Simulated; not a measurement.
# Changed inputs in constrained RPA: VS2 (1T sheet), part 2 of 2

Wanted: the sensitivity and cost of U and J for VS2 (1T sheet).

Constrained RPA on LDA, plane waves, PAW.

So far. Step 4 (Changed: accuracy low): On the V t2g shell, screening brings the on-site interaction from 17.3 eV down to U = 5.02 eV. Step 5 (Changed: smooth pair densities): On the V t2g shell, screening brings the on-site interaction from 17.3 eV down to U = 5.08 eV.

### Step 7. Changed: strain +1.5%

The cell differs from the one that the last finished run ended in (a 3.098 → 3.145 Å, b 3.098 → 3.145 Å).

input.yaml reads:

```yaml
crystal:
  lattice:
    - [0.0, 2.2235473354, 2.2235473354]
    - [2.2235473354, -2.2235473354, 0.0]
    - [16.96351674, 16.96351674, -16.96351674]
  atoms:
    - { symbol: V, position: [0.0, 0.0, 0.3197713847] }
    - { symbol: S, position: [0.3333333333, 0.6666666667, 0.3693915421] }
    - { symbol: S, position: [0.6666666667, 0.3333333333, 0.2701512273] }
  periodic: [true, true, false]
kpoints:
  mp_grid: { grid: [9, 9, 1] }
hamiltonian:
  xc: lda
scf:
  occupations: { method: gaussian, width: 0.08 }
  n_extra_bands: 19
  max_iter: 150
  lower_state_search: "off"
output:
  crpa:
    kmesh: [6, 6, 1]
    target_bands: [v7, c2]
    projections:
      - { species: V, l: d, shell: 3, orbitals: [dxz, dyz, dxy] }
      - { species: S, l: p, shell: 3 }
  local_orbitals:
    kmesh: [12, 12, 1]
    orbitals:
      - { species: V, l: d, shell: 3, orbitals: [dxz, dyz, dxy] }
      - { species: S, l: p, shell: 3 }
    window: { bands: [v7, c2] }
    seedname: lo
```

On the command line:

```sh
$ dft run input.yaml --threads 8 --pin off --max-ram 14745MiB --backend cpu --events-out ev --progress --plain --runs-dir out
```

Numbers of over 12 decimals in the logs are rounded to 6 here.

What it wrote:

```text
[...]
Crystal: 3 atoms, lattice volume = 251.611 Å³
Basis set: ecut = 420 eV, 4851 PW (Γ)
Bands: 32, of which v1, the nominal top of the filled ones, is band 13 counted from 1 (12 counted from 0)
Symmetry: 12 space group operations
[...]
k-points: 12 of 81
[...]
screened: U = 4.5660 eV, U' = 3.6640 eV, J = 0.3627 eV
      screened, to within: U = 8.4e-3 eV, U' = 8.4e-3 eV, J = 7.4e-4 eV
      bare: V = 11.7633 eV, V' = 10.2033 eV, J = 0.5795 eV
    Site 2, 3P, 3 of 3 p orbitals (Wannier functions 7, 8, 9; wannier90's mr 1, 2, 3):
      screened: U = 4.5660 eV, U' = 3.6640 eV, J = 0.3627 eV
      screened, to within: U = 8.4e-3 eV, U' = 8.4e-3 eV, J = 7.4e-4 eV
      bare: V = 11.7633 eV, V' = 10.2033 eV, J = 0.5795 eV
[...]
[key lines of the parts left out:]
SCF converged after 8 iterations
Free energy (F): -4602.214606 eV
Fermi energy:    -5.728605 eV
```

It took 1.7 min on 8 threads of Arm Neoverse V2, shared host; peak memory 2.3 GiB; 13 min of CPU time.

Numbers from this step:

```yaml
u: 5.032 eV
u_prime_inter_orbital: 4.037 eV
j: 0.4902 eV
bare_v: 17.40 eV
bare_j: 0.6274 eV
stated_bound_on_u: 0.01810 eV
u_over_bare_v: 0.2893
electrons_in_the_window: 13
head_of_the_constrained_inverse_dielectric_matrix: 0.6698
least_eigenvalue_of_the_projection_s_overlap: 0.3674
target_functions: 9
bands_in_the_sums: 30
r_m_s_miss_of_the_model_bands: 0.001212 eV
width_of_the_target_bands: 7.854 eV
weight_of_the_projected_orbitals_in_the_window: 0.9560
```

On the V t2g shell, screening brings the on-site interaction from 17.4 eV down to U = 5.03 eV.

### Step 8. Changed: PBEsol

This step: constrained RPA on PBEsol, plane waves, PAW.

input.yaml, the sections that differ from step 7:

```yaml
crystal:
  lattice:
    - [0.0, 2.19068703, 2.19068703]
    - [2.19068703, -2.19068703, 0.0]
    - [16.96351674, 16.96351674, -16.96351674]
  atoms:
    - { symbol: V, position: [0.0, 0.0, 0.3197713847] }
    - { symbol: S, position: [0.3333333333, 0.6666666667, 0.3693915421] }
    - { symbol: S, position: [0.6666666667, 0.3333333333, 0.2701512273] }
  periodic: [true, true, false]
hamiltonian:
  xc: pbesol
output:
  crpa:
    kmesh: [6, 6, 1]
    target_bands: [v7, c2]
    projections:
      - { species: V, l: d, shell: 3, orbitals: [dxz, dyz, dxy] }
      - { species: S, l: p, shell: 3 }
# kpoints, scf: as in step 7
```

What it wrote:

```text
[...]
Crystal: 3 atoms, lattice volume = 244.229 Å³
Basis set: ecut = 420 eV, 4755 PW (Γ)
Bands: 32, of which v1, the nominal top of the filled ones, is band 13 counted from 1 (12 counted from 0)
Symmetry: 12 space group operations
[...]
k-points: 12 of 81
[...]
screened: U = 4.6113 eV, U' = 3.7080 eV, J = 0.3667 eV
      screened, to within: U = 8.7e-3 eV, U' = 8.7e-3 eV, J = 7.5e-4 eV
      bare: V = 11.7956 eV, V' = 10.2392 eV, J = 0.5856 eV
    Site 2, 3P, 3 of 3 p orbitals (Wannier functions 7, 8, 9; wannier90's mr 1, 2, 3):
      screened: U = 4.6113 eV, U' = 3.7080 eV, J = 0.3667 eV
      screened, to within: U = 8.7e-3 eV, U' = 8.7e-3 eV, J = 7.5e-4 eV
      bare: V = 11.7956 eV, V' = 10.2392 eV, J = 0.5856 eV
[...]
[key lines of the parts left out:]
SCF converged after 8 iterations
Free energy (F): -4657.823541 eV
Fermi energy:    -5.479836 eV
```

Run time: 91 s. Hardware: 8 threads; peak memory 2.3 GiB; 11 min of CPU time.

Numbers from this step:

```yaml
u: 5.063 eV
u_prime_inter_orbital: 4.076 eV
j: 0.4852 eV
bare_v: 17.28 eV
bare_j: 0.6213 eV
stated_bound_on_u: 0.01788 eV
u_over_bare_v: 0.2931
electrons_in_the_window: 13.00
head_of_the_constrained_inverse_dielectric_matrix: 0.6712
least_eigenvalue_of_the_projection_s_overlap: 0.3604
target_functions: 9
bands_in_the_sums: 30
width_of_the_target_bands: 8.264 eV
weight_of_the_projected_orbitals_in_the_window: 0.9547
```

On the V t2g shell, screening brings the on-site interaction from 17.3 eV down to U = 5.06 eV.

### Step 9. Side by side

Times are wall times on 8 threads of Arm Neoverse V2, shared host, good to a factor of about two.

```
                  run  bare V (eV)  U (eV)  J (eV)  bound on U (eV)  width (eV)     time
        target window        17.30   5.047   0.486           0.0180        8.20     93 s
           9×9×1 mesh        17.31   5.070   0.487           0.0182        8.20  6.4 min
         accuracy low        17.30   5.025   0.485           0.1039        8.20     79 s
smooth pair densities        17.30   5.076   0.501           0.0107        8.20  1.8 min
         strain +1.5%        17.40   5.032   0.490           0.0181        7.85  1.7 min
               PBEsol        17.28   5.063   0.485           0.0179        8.26     91 s
```

### Step 10. Summary of results

```yaml
target_window: U 5.05 eV, J 0.49 eV
9x9x1_mesh: U 5.07 eV, J 0.49 eV
accuracy_low: U 5.02 eV, J 0.48 eV
smooth_pair_densities: U 5.08 eV, J 0.50 eV
strain_plus_1p5: U 5.03 eV, J 0.49 eV
pbesol: U 5.06 eV, J 0.49 eV
```

What this shows: 9×9×1 mesh moves U by +0.02 eV (within the solver's bounds, for the mean over orbitals) at 4.1 times the time. Accuracy low moves U by −0.02 eV (within the solver's bounds, for the mean over orbitals). Smooth pair densities moves U by +0.03 eV. Strain +1.5% moves U by −0.01 eV (within the solver's bounds, for the mean over orbitals). PBEsol moves U by +0.02 eV (within the solver's bounds, for the mean over orbitals). The printed bound covers the solver alone, not the mesh. The parent state is non-magnetic and the interaction static (zero frequency); U depends on the window and the orbitals, so it belongs to this model alone. A window that holds the anion p bands defines a model with explicit ligands; its U belongs to that model and is not the U of DFT+U.

[Paths, hosts, dates, memory and timing lines, banners, echoed tables and standing remarks are left out of the program output.]

[Logs are printed without paths, hosts, clocks, repeated set-up lines and the standing remarks that a program may print on its own settings, such as how far it seeks lower states.]

[Runs of the session that timed out or met a known fault of the program may be left out.]

[Hosts, paths, dates, database ids (printed as entryN), source tags and the programs' standing remarks are cut or masked in the printed files.]
